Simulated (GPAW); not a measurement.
## Pt chain with two Cl atoms in line: current against bias, fitted and tested on a withheld row

System: Pt chain with two Cl atoms in line, 16 Pt and 2 Cl in the cell. Cell as run: a = 9.000, b = 9.000, c = 42.122 Å, angles 90.0, 90.0, 90.0°, 18 atoms. From the study “Geometry or basis: what sets the conductance of a Pt chain with two Cl atoms in line”.

Method: GPAW LCAO, PAW setups; relaxation of the junction within the symmetry of its start, lead ends held; GPAW LCAO, PAW setups; Landauer transmission from Green's functions with principal layers (ASE), zero bias (GPAW 26.7.0). Settings shared by all rows: DZP basis, PBE, grid spacing 0.2 Å, smearing width 0.1 eV, energies (-2, 2, 0.025) eV, broadening 0.0001 eV, 1×1×2 SCF mesh, 10 k-points along the leads, period 12 Å, temperature 300 K. The leads kept an estimated spacing and the cell its length, so the junction may be under some tension or compression. The geometry comes from the orbital basis, which tends to overbind, and kept the symmetry of the start, so a structure of lower symmetry may lie lower. The run had no spin polarisation, so a magnetic state, which chains and small molecules with open shells often have, wasn't tested. Spin-orbit coupling is left out, which matters for the heavy atoms here. The currents use the zero-bias T(E) throughout, which holds only while the bias is small against the distance to the nearest feature.

Current through one cell, from the zero-bias transmission. not self-consistent under bias; the bias window is split evenly.

The table, with one value held back:

```
bias (V)  current (μA)
     0.1          14.0
     0.2          28.0
     0.5          68.5
       1             ?
     1.5         175.4
       2         203.0
```

Q: What current should the row at bias = 1 V hold? Fit a suitable law to the other rows.

**Law.** With a transmission fixed at zero bias and a window split evenly, the current is odd in the bias: the first term is the conductance and the next ones follow the change of the transmission across the window. In symbols, I = c1 V + c3 V³ + c5 V⁵, with current in μA.

**Fit.** Least squares on 5 rows gives c1 = 139.84, c3 = -10.95 and c5 = 0.34127.

```
bias (V)  computed     fit  computed − fit
     0.1      14.0   13.97            0.03
     0.2      28.0   27.88            0.12
     0.5      68.5   68.56           -0.06
     1.5     175.4  175.40            0.00
       2     203.0  203.00            0.00
```

In this fit the linear term is a conductance of 1.8 G₀ (G₀ = 77.48 μS).

**Prediction.** At bias = 1 V the law predicts 129.23 μA. The computed value is 128.5 μA, 0.73 below the prediction (0.6 % of it). The row lies between fitted rows, so this is an interpolation. The miss is 12 times the rms residual of the fit, 0.06.

Cost of the run (GPAW, transmission, PBE, LCAO, Pt8Cl, 18 atoms, k-mesh 1×1×2, basis dzp, transverse mesh 1×1): 4.1 min of wall time on 1 thread of Arm Neoverse V1, shared host.

[Logs are printed without paths, hosts, clocks, repeated set-up lines and the standing remarks that a program may print on its own settings, such as how far it seeks lower states.]

[Hosts, paths, dates, database ids (printed as entryN), source tags and the programs' standing remarks are cut or masked in the printed files.]
